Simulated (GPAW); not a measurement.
# Settings that the conductance of a Fe chain with a Cl atom on top of one atom needs, part 2 of 6

Wanted: a convergence study of zero-bias transport through a Fe chain with a Cl atom on top of one atom, with run times.

GPAW 26.7.0; GPAW LCAO, PAW setups; Landauer transmission from Green's functions with principal layers (ASE), zero bias.

So far, conductance (G₀): step 2 (the reference run) 1.96; step 3 (another cell) 1.93.

**4. Width of the vacuum box, box 6 Å**

The cell differs from the one that the last finished run ended in (a 5.000 → 6.000 Å, b 5.000 → 6.000 Å).

File run.py:

```python
import json
import numpy as np
from ase import Atoms
from ase.transport.calculators import TransportCalculator
from gpaw import GPAW, FermiDirac
from gpaw.lcao.tools import get_lcao_hamiltonian
from scipy.linalg import eigh

# The junction with lead layers at both ends, along the third cell vector
device = Atoms(
    ['Fe', 'Fe', 'Fe', 'Fe', 'Fe', 'Fe', 'Cl', 'Fe', 'Fe', 'Fe', 'Fe', 'Fe'],
    positions=[
        [3.00000, 3.00000, 1.13000],
        [3.00000, 3.00000, 3.39000],
        [3.00000, 3.00000, 5.65000],
        [3.00000, 3.00000, 7.91000],
        [3.00000, 3.00000, 10.17000],
        [3.00000, 3.00000, 12.43000],
        [4.88030, 3.00000, 12.43000],
        [3.00000, 3.00000, 14.69000],
        [3.00000, 3.00000, 16.95000],
        [3.00000, 3.00000, 19.21000],
        [3.00000, 3.00000, 21.47000],
        [3.00000, 3.00000, 23.73000]],
    cell=[[6.0, 0.0, 0.0], [0.0, 6.0, 0.0], [0.0, 0.0, 24.86]],
    pbc=True,
    magmoms=[3.0, 3.0, 3.0, 3.0, 3.0, 3.0, 0.0, 3.0, 3.0, 3.0, 3.0, 3.0])

# One principal layer of the lead: the first 3 atoms of the device
lead = Atoms(
    ['Fe', 'Fe', 'Fe'],
    positions=[
        [3.00000, 3.00000, 1.13000],
        [3.00000, 3.00000, 3.39000],
        [3.00000, 3.00000, 5.65000]],
    cell=[[6.0, 0.0, 0.0], [0.0, 6.0, 0.0], [0.0, 0.0, 6.78]],
    pbc=True,
    magmoms=[3.0, 3.0, 3.0])

settings = dict(mode='lcao', basis='szp(dzp)', xc='LDA', h=0.18,
                occupations=FermiDirac(0.1), maxiter=250,
                mixer=dict(beta=0.05, nmaxold=8, weight=100.0),
                convergence=dict(density=0.0001))
energies = np.arange(-2, 2 + 1e-9, 0.05)
eta = 0.0001
n1, n2 = 1, 1
# k and -k transmit alike, so half of the mesh across the current serves
mesh = [(i, j) for i in range(n1) for j in range(n2) if (i, j) <= (-i % n1, -j % n2)]
weights = np.array([1 if (i, j) == (-i % n1, -j % n2) else 2 for i, j in mesh]) / (n1 * n2)

# [... helper functions left out ...]
fermi_lead = ground_state(lead, (1, 1, 17), 'lead.txt')
fermi_device = ground_state(device, (1, 1, 3), 'device.txt')
# [... loop over the mesh left out, but for ...]
        # Shift the lead onto the potential of the device's first layer
        shift = ((H[:, 0, 0] - H0[:, 0, 0]) / S0[0, 0]).real.mean()
# [...]
kT = 8.617333e-5 * 200
bias = [0.1, 0.2, 0.5, 1.0, 1.5, 2.0]
# [... integrals and printing left out ...]
```

Launch:

```bash
> OMP_NUM_THREADS=1 OPENBLAS_NUM_THREADS=2 python run.py
```

What it wrote:

```text
basis functions: device 108, principal layer 27
Fermi level: lead 0.4883 eV, device 0.5778 eV; lead shifted by 0.0048 eV
largest coupling past the next layer 3.93e-05 eV, largest misfit of the first layer 0.019 eV
  E-E_F (eV)   T up        T down      [channel counts left out]
    -2.000    2.7858e+00  9.9399e-01
    -1.950    2.9237e+00  9.9417e-01
    -1.900    2.9184e+00  9.9440e-01
    -1.850    2.8904e+00  9.9467e-01
    -1.800    2.8565e+00  9.9498e-01
    -1.750    2.8126e+00  9.9534e-01
    -1.700    2.7694e+00  9.9573e-01
    -1.650    2.7277e+00  9.9615e-01
    -1.600    2.6893e+00  9.9659e-01
    -1.550    2.6548e+00  9.9704e-01
    -1.500    2.6223e+00  9.9749e-01
    -1.450    2.5876e+00  9.9793e-01
    -1.400    2.5435e+00  9.9832e-01
    -1.350    2.4790e+00  9.9864e-01
    -1.300    2.3752e+00  9.9887e-01
    -1.250    2.1348e+00  9.9898e-01
[...]
1.650    9.8493e-01  2.9256e+00
     1.700    9.8511e-01  2.9226e+00
     1.750    9.8531e-01  2.9182e+00
     1.800    9.8553e-01  2.9120e+00
     1.850    9.8576e-01  2.9030e+00
     1.900    9.8601e-01  2.8892e+00
     1.950    9.8626e-01  2.8656e+00
     2.000    9.8653e-01  2.8163e+00
conductance at 200 K: 1.5917 G0 a cell; thermopower -2.495 uV/K
current from the zero-bias T(E) at 0.1 V: 12.51 uA
current from the zero-bias T(E) at 0.2 V: 25.872 uA
current from the zero-bias T(E) at 0.5 V: 71.953 uA
current from the zero-bias T(E) at 1.0 V: 152.38 uA
current from the zero-bias T(E) at 1.5 V: 227.51 uA
current from the zero-bias T(E) at 2.0 V: 294.86 uA
```

Run time: 1.9 min. Hardware: 2 threads of Intel Xeon Platinum 8559C (Emerald Rapids), shared host; peak memory 0.78 GiB.

This step gave:

| Quantity | Value |
| --- | --- |
| conductance | 1.592 G₀ |
| largest misfit of the first principal layer | 0.01936 eV |
| shift that aligns the lead | 0.004833 eV |
| transmission at the Fermi level, spin up | 0.002178 |
| transmission at the Fermi level, spin down | 3.088 |

Each spin. The transmission, zone mean by energy, zero at the Fermi level:

```
energy (eV)  T, spin up  T, spin down
      -2.00        2.79         0.994
      -1.95        2.92         0.994
      -1.90        2.92         0.994
      -1.80        2.86         0.995
      -1.70        2.77         0.996
      -1.55        2.65         0.997
      -1.45        2.59         0.998
      -1.35        2.48         0.999
      -1.25        2.13         0.999
      -1.15        2.36         0.998
      -1.10        2.38          1.03
      -1.05        2.35          1.12
      -0.90       0.669          2.14
      -0.80       0.738          2.30
      -0.70       0.760          2.41
      -0.60       0.766          2.51
      -0.50       0.760          2.60
      -0.40       0.740          2.68
      -0.25       0.659          2.83
      -0.15       0.517          2.93
      -0.05       0.177          3.04
       0.00     0.00218          3.09
       0.05       0.204          3.14
       0.15       0.846          3.67
       0.25       0.978          3.84
       0.40       0.999          3.85
       0.50       0.997          3.91
       0.60       0.994          3.84
       0.70       0.991          2.74
       0.80       0.989          2.83
       0.90       0.987          2.81
       1.05       0.986          2.92
       1.15       0.985          2.92
       1.25       0.985          2.93
       1.35       0.984          2.93
       1.45       0.984          2.93
       1.55       0.985          2.93
       1.70       0.985          2.92
       1.80       0.986          2.91
       1.90       0.986          2.89
       2.00       0.987          2.82
```

Not self-consistent under bias; the bias window is split evenly. The current through one cell, from the zero-bias transmission by bias:

```
bias (V)  current through one cell, from the zero-bias transmission (μA)
   0.100                                                            12.5
   0.200                                                            25.9
   0.500                                                            72.0
   1.000                                                             152
   1.500                                                             228
   2.000                                                             295
```

Site moment by atom:

```
atom  site moment (μB)
 Fe1              3.20
 Fe2              3.20
 Fe3              3.20
 Fe4              3.19
 Fe5              3.19
 Fe6              2.74
 Cl7              0.11
 Fe8              3.19
 Fe9              3.19
Fe10              3.20
Fe11              3.20
Fe12              3.20
```

The conductance, 1.59 G₀, lies 19 % below that of the base run.

**5. Varying the width of the vacuum box, box 7.5 × 7.5 Å**

The cell differs from the one that the last finished run ended in (a 6.000 → 7.500 Å, b 6.000 → 7.500 Å).

Edit run.py of step 4 so:

```diff
@@ -12,15 +12,15 @@
     positions=[
-        [3.00000, 3.00000, 1.13000],
-        [3.00000, 3.00000, 3.39000],
-        [3.00000, 3.00000, 5.65000],
-        [3.00000, 3.00000, 7.91000],
-        [3.00000, 3.00000, 10.17000],
-        [3.00000, 3.00000, 12.43000],
-        [4.88030, 3.00000, 12.43000],
-        [3.00000, 3.00000, 14.69000],
-        [3.00000, 3.00000, 16.95000],
-        [3.00000, 3.00000, 19.21000],
-        [3.00000, 3.00000, 21.47000],
-        [3.00000, 3.00000, 23.73000]],
-    cell=[[6.0, 0.0, 0.0], [0.0, 6.0, 0.0], [0.0, 0.0, 24.86]],
+        [3.75000, 3.75000, 1.13000],
+        [3.75000, 3.75000, 3.39000],
+        [3.75000, 3.75000, 5.65000],
+        [3.75000, 3.75000, 7.91000],
+        [3.75000, 3.75000, 10.17000],
+        [3.75000, 3.75000, 12.43000],
+        [5.63030, 3.75000, 12.43000],
+        [3.75000, 3.75000, 14.69000],
+        [3.75000, 3.75000, 16.95000],
+        [3.75000, 3.75000, 19.21000],
+        [3.75000, 3.75000, 21.47000],
+        [3.75000, 3.75000, 23.73000]],
+    cell=[[7.5, 0.0, 0.0], [0.0, 7.5, 0.0], [0.0, 0.0, 24.86]],
     pbc=True,
@@ -32,6 +32,6 @@
     positions=[
-        [3.00000, 3.00000, 1.13000],
-        [3.00000, 3.00000, 3.39000],
-        [3.00000, 3.00000, 5.65000]],
-    cell=[[6.0, 0.0, 0.0], [0.0, 6.0, 0.0], [0.0, 0.0, 6.78]],
+        [3.75000, 3.75000, 1.13000],
+        [3.75000, 3.75000, 3.39000],
+        [3.75000, 3.75000, 5.65000]],
+    cell=[[7.5, 0.0, 0.0], [0.0, 7.5, 0.0], [0.0, 0.0, 6.78]],
     pbc=True,
```

What it wrote:

```text
basis functions: device 108, principal layer 27
Fermi level: lead -0.1204 eV, device -0.0724 eV; lead shifted by 0.0018 eV
largest coupling past the next layer 3.94e-05 eV, largest misfit of the first layer 0.012 eV
  E-E_F (eV)   T up        T down      channels up  channels down
    -2.000    1.9515e+00  9.9627e-01    4.0000    1.0000
    -1.950    2.8862e+00  9.9651e-01    4.0000    1.0000
    -1.900    2.9342e+00  9.9678e-01    4.0000    1.0000
[...]
1.950    9.9442e-01  2.3981e+00    1.0000    3.0000
     2.000    9.9442e-01  2.2064e+00    1.0000    3.0000
conductance at 200 K: 1.9523 G0 a cell; thermopower 0.6035 uV/K
current from the zero-bias T(E) at 0.1 V: 15.107 uA
current from the zero-bias T(E) at 0.2 V: 30.158 uA
current from the zero-bias T(E) at 0.5 V: 76.509 uA
current from the zero-bias T(E) at 1.0 V: 160.28 uA
current from the zero-bias T(E) at 1.5 V: 237.83 uA
current from the zero-bias T(E) at 2.0 V: 306.94 uA
```

Elapsed: 83 s, on 2 threads; peak memory 1 GiB.

The conductance, 1.95 G₀, lies 0.5 % below that of the base run.

**6. Width of the vacuum box, box 11 × 11 Å**

The cell differs from the one that the last finished run ended in (a 7.500 → 11.000 Å, b 7.500 → 11.000 Å).

Edit run.py of step 5 so:

```diff
@@ -12,15 +12,15 @@
     positions=[
-        [3.75000, 3.75000, 1.13000],
-        [3.75000, 3.75000, 3.39000],
-        [3.75000, 3.75000, 5.65000],
-        [3.75000, 3.75000, 7.91000],
-        [3.75000, 3.75000, 10.17000],
-        [3.75000, 3.75000, 12.43000],
-        [5.63030, 3.75000, 12.43000],
-        [3.75000, 3.75000, 14.69000],
-        [3.75000, 3.75000, 16.95000],
-        [3.75000, 3.75000, 19.21000],
-        [3.75000, 3.75000, 21.47000],
-        [3.75000, 3.75000, 23.73000]],
-    cell=[[7.5, 0.0, 0.0], [0.0, 7.5, 0.0], [0.0, 0.0, 24.86]],
+        [5.50000, 5.50000, 1.13000],
+        [5.50000, 5.50000, 3.39000],
+        [5.50000, 5.50000, 5.65000],
+        [5.50000, 5.50000, 7.91000],
+        [5.50000, 5.50000, 10.17000],
+        [5.50000, 5.50000, 12.43000],
+        [7.38030, 5.50000, 12.43000],
+        [5.50000, 5.50000, 14.69000],
+        [5.50000, 5.50000, 16.95000],
+        [5.50000, 5.50000, 19.21000],
+        [5.50000, 5.50000, 21.47000],
+        [5.50000, 5.50000, 23.73000]],
+    cell=[[11.0, 0.0, 0.0], [0.0, 11.0, 0.0], [0.0, 0.0, 24.86]],
     pbc=True,
@@ -32,6 +32,6 @@
     positions=[
-        [3.75000, 3.75000, 1.13000],
-        [3.75000, 3.75000, 3.39000],
-        [3.75000, 3.75000, 5.65000]],
-    cell=[[7.5, 0.0, 0.0], [0.0, 7.5, 0.0], [0.0, 0.0, 6.78]],
+        [5.50000, 5.50000, 1.13000],
+        [5.50000, 5.50000, 3.39000],
+        [5.50000, 5.50000, 5.65000]],
+    cell=[[11.0, 0.0, 0.0], [0.0, 11.0, 0.0], [0.0, 0.0, 6.78]],
     pbc=True,
```

What it wrote:

```text
basis functions: device 108, principal layer 27
Fermi level: lead -0.8573 eV, device -0.8802 eV; lead shifted by 0.0087 eV
largest coupling past the next layer 3.94e-05 eV, largest misfit of the first layer 0.019 eV
  E-E_F (eV)   T up        T down      channels up  channels down
    -2.000    1.9193e+00  9.9679e-01    4.0000    1.0000
    -1.950    2.8552e+00  9.9702e-01    4.0000    1.0000
    -1.900    2.9332e+00  9.9727e-01    4.0000    1.0000
[...]
1.950    9.9465e-01  2.4157e+00    1.0000    3.0000
     2.000    9.9464e-01  2.2060e+00    1.0000    3.0000
conductance at 200 K: 1.9587 G0 a cell; thermopower 0.5141 uV/K
current from the zero-bias T(E) at 0.1 V: 15.157 uA
current from the zero-bias T(E) at 0.2 V: 30.256 uA
current from the zero-bias T(E) at 0.5 V: 76.703 uA
current from the zero-bias T(E) at 1.0 V: 160.14 uA
current from the zero-bias T(E) at 1.5 V: 237.49 uA
current from the zero-bias T(E) at 2.0 V: 306.58 uA
```

Elapsed: 2.3 min, on 2 threads; peak memory 1.9 GiB.

The conductance equals that of the base run to 0.2 %.

**7. Width of the vacuum box, box 13 × 13 Å**

The cell differs from the one that the last finished run ended in (a 11.000 → 13.000 Å, b 11.000 → 13.000 Å).

Edit run.py of step 6 so:

```diff
@@ -12,15 +12,15 @@
     positions=[
-        [5.50000, 5.50000, 1.13000],
-        [5.50000, 5.50000, 3.39000],
-        [5.50000, 5.50000, 5.65000],
-        [5.50000, 5.50000, 7.91000],
-        [5.50000, 5.50000, 10.17000],
-        [5.50000, 5.50000, 12.43000],
-        [7.38030, 5.50000, 12.43000],
-        [5.50000, 5.50000, 14.69000],
-        [5.50000, 5.50000, 16.95000],
-        [5.50000, 5.50000, 19.21000],
-        [5.50000, 5.50000, 21.47000],
-        [5.50000, 5.50000, 23.73000]],
-    cell=[[11.0, 0.0, 0.0], [0.0, 11.0, 0.0], [0.0, 0.0, 24.86]],
+        [6.50000, 6.50000, 1.13000],
+        [6.50000, 6.50000, 3.39000],
+        [6.50000, 6.50000, 5.65000],
+        [6.50000, 6.50000, 7.91000],
+        [6.50000, 6.50000, 10.17000],
+        [6.50000, 6.50000, 12.43000],
+        [8.38030, 6.50000, 12.43000],
+        [6.50000, 6.50000, 14.69000],
+        [6.50000, 6.50000, 16.95000],
+        [6.50000, 6.50000, 19.21000],
+        [6.50000, 6.50000, 21.47000],
+        [6.50000, 6.50000, 23.73000]],
+    cell=[[13.0, 0.0, 0.0], [0.0, 13.0, 0.0], [0.0, 0.0, 24.86]],
     pbc=True,
@@ -32,6 +32,6 @@
     positions=[
-        [5.50000, 5.50000, 1.13000],
-        [5.50000, 5.50000, 3.39000],
-        [5.50000, 5.50000, 5.65000]],
-    cell=[[11.0, 0.0, 0.0], [0.0, 11.0, 0.0], [0.0, 0.0, 6.78]],
+        [6.50000, 6.50000, 1.13000],
+        [6.50000, 6.50000, 3.39000],
+        [6.50000, 6.50000, 5.65000]],
+    cell=[[13.0, 0.0, 0.0], [0.0, 13.0, 0.0], [0.0, 0.0, 6.78]],
     pbc=True,
```

What it wrote:

```text
basis functions: device 108, principal layer 27
Fermi level: lead -1.0410 eV, device -1.0823 eV; lead shifted by 0.0110 eV
largest coupling past the next layer 3.94e-05 eV, largest misfit of the first layer 0.022 eV
  E-E_F (eV)   T up        T down      channels up  channels down
    -2.000    1.9221e+00  9.9685e-01    4.0000    1.0000
    -1.950    2.8610e+00  9.9707e-01    4.0000    1.0000
    -1.900    2.9343e+00  9.9732e-01    4.0000    1.0000
[...]
1.950    9.9461e-01  2.4333e+00    1.0000    3.0000
     2.000    9.9461e-01  2.2172e+00    1.0000    3.0000
conductance at 200 K: 1.9565 G0 a cell; thermopower 0.5356 uV/K
current from the zero-bias T(E) at 0.1 V: 15.139 uA
current from the zero-bias T(E) at 0.2 V: 30.213 uA
current from the zero-bias T(E) at 0.5 V: 76.537 uA
current from the zero-bias T(E) at 1.0 V: 159.97 uA
current from the zero-bias T(E) at 1.5 V: 237.34 uA
current from the zero-bias T(E) at 2.0 V: 306.44 uA
```

It took 2.9 min on 2 threads; peak memory 2.5 GiB.

Each spin. Transmission, zone mean against energy, zero at the Fermi level:

```
energy (eV)  T, spin up  T, spin down
      -2.00        1.92         0.997
      -1.90        2.93         0.997
      -1.80        2.89         0.998
      -1.70        2.83         0.998
      -1.55        2.71         0.999
      -1.45        2.62         0.999
      -1.35        2.47         0.999
      -1.25        2.19         0.997
      -1.15        2.33         0.997
      -1.05        2.25          1.18
      -0.90       0.718          2.14
      -0.80       0.830          2.30
      -0.70       0.851          2.44
      -0.60       0.859          2.57
      -0.50       0.859          2.68
      -0.40       0.854          2.79
      -0.25       0.833          2.96
      -0.15       0.804          3.07
      -0.05       0.750          3.18
       0.00       0.704          3.22
       0.05       0.636          3.25
       0.15       0.359          3.80
       0.25     0.00435          4.15
       0.40       0.813          4.34
       0.50       0.952          4.41
       0.60       0.987          3.78
       0.70       0.997          3.00
       0.80       0.999          2.96
       0.90       0.999          2.96
       1.05       0.998          2.96
       1.15       0.998          2.96
       1.25       0.997          2.95
       1.35       0.996          2.94
       1.45       0.996          2.93
       1.55       0.995          2.90
       1.70       0.995          2.82
       1.80       0.995          2.73
       1.90       0.995          2.57
       2.00       0.995          2.22
```

The conductance, 1.96 G₀, lies 0.2 % below that of the base run.

**8. Convergence in the width of the vacuum box**

The runs and the base run on one axis.

This step: convergence of the conductance (GPAW 26.7.0).

Conductance against width of the vacuum box:

```
width of the vacuum box (Å)  conductance (G₀)
                       5.00              1.93
                       6.00              1.59
                       7.50              1.95
                       9.00              1.96
                      11.00              1.96
                      13.00              1.96
```

(Continued in part 3 of 6.)

[Logs are printed without paths, hosts, clocks, repeated set-up lines and the standing remarks that a program may print on its own settings, such as how far it seeks lower states.]

[Hosts, paths, dates, database ids (printed as entryN), source tags and the programs' standing remarks are cut or masked in the printed files.]
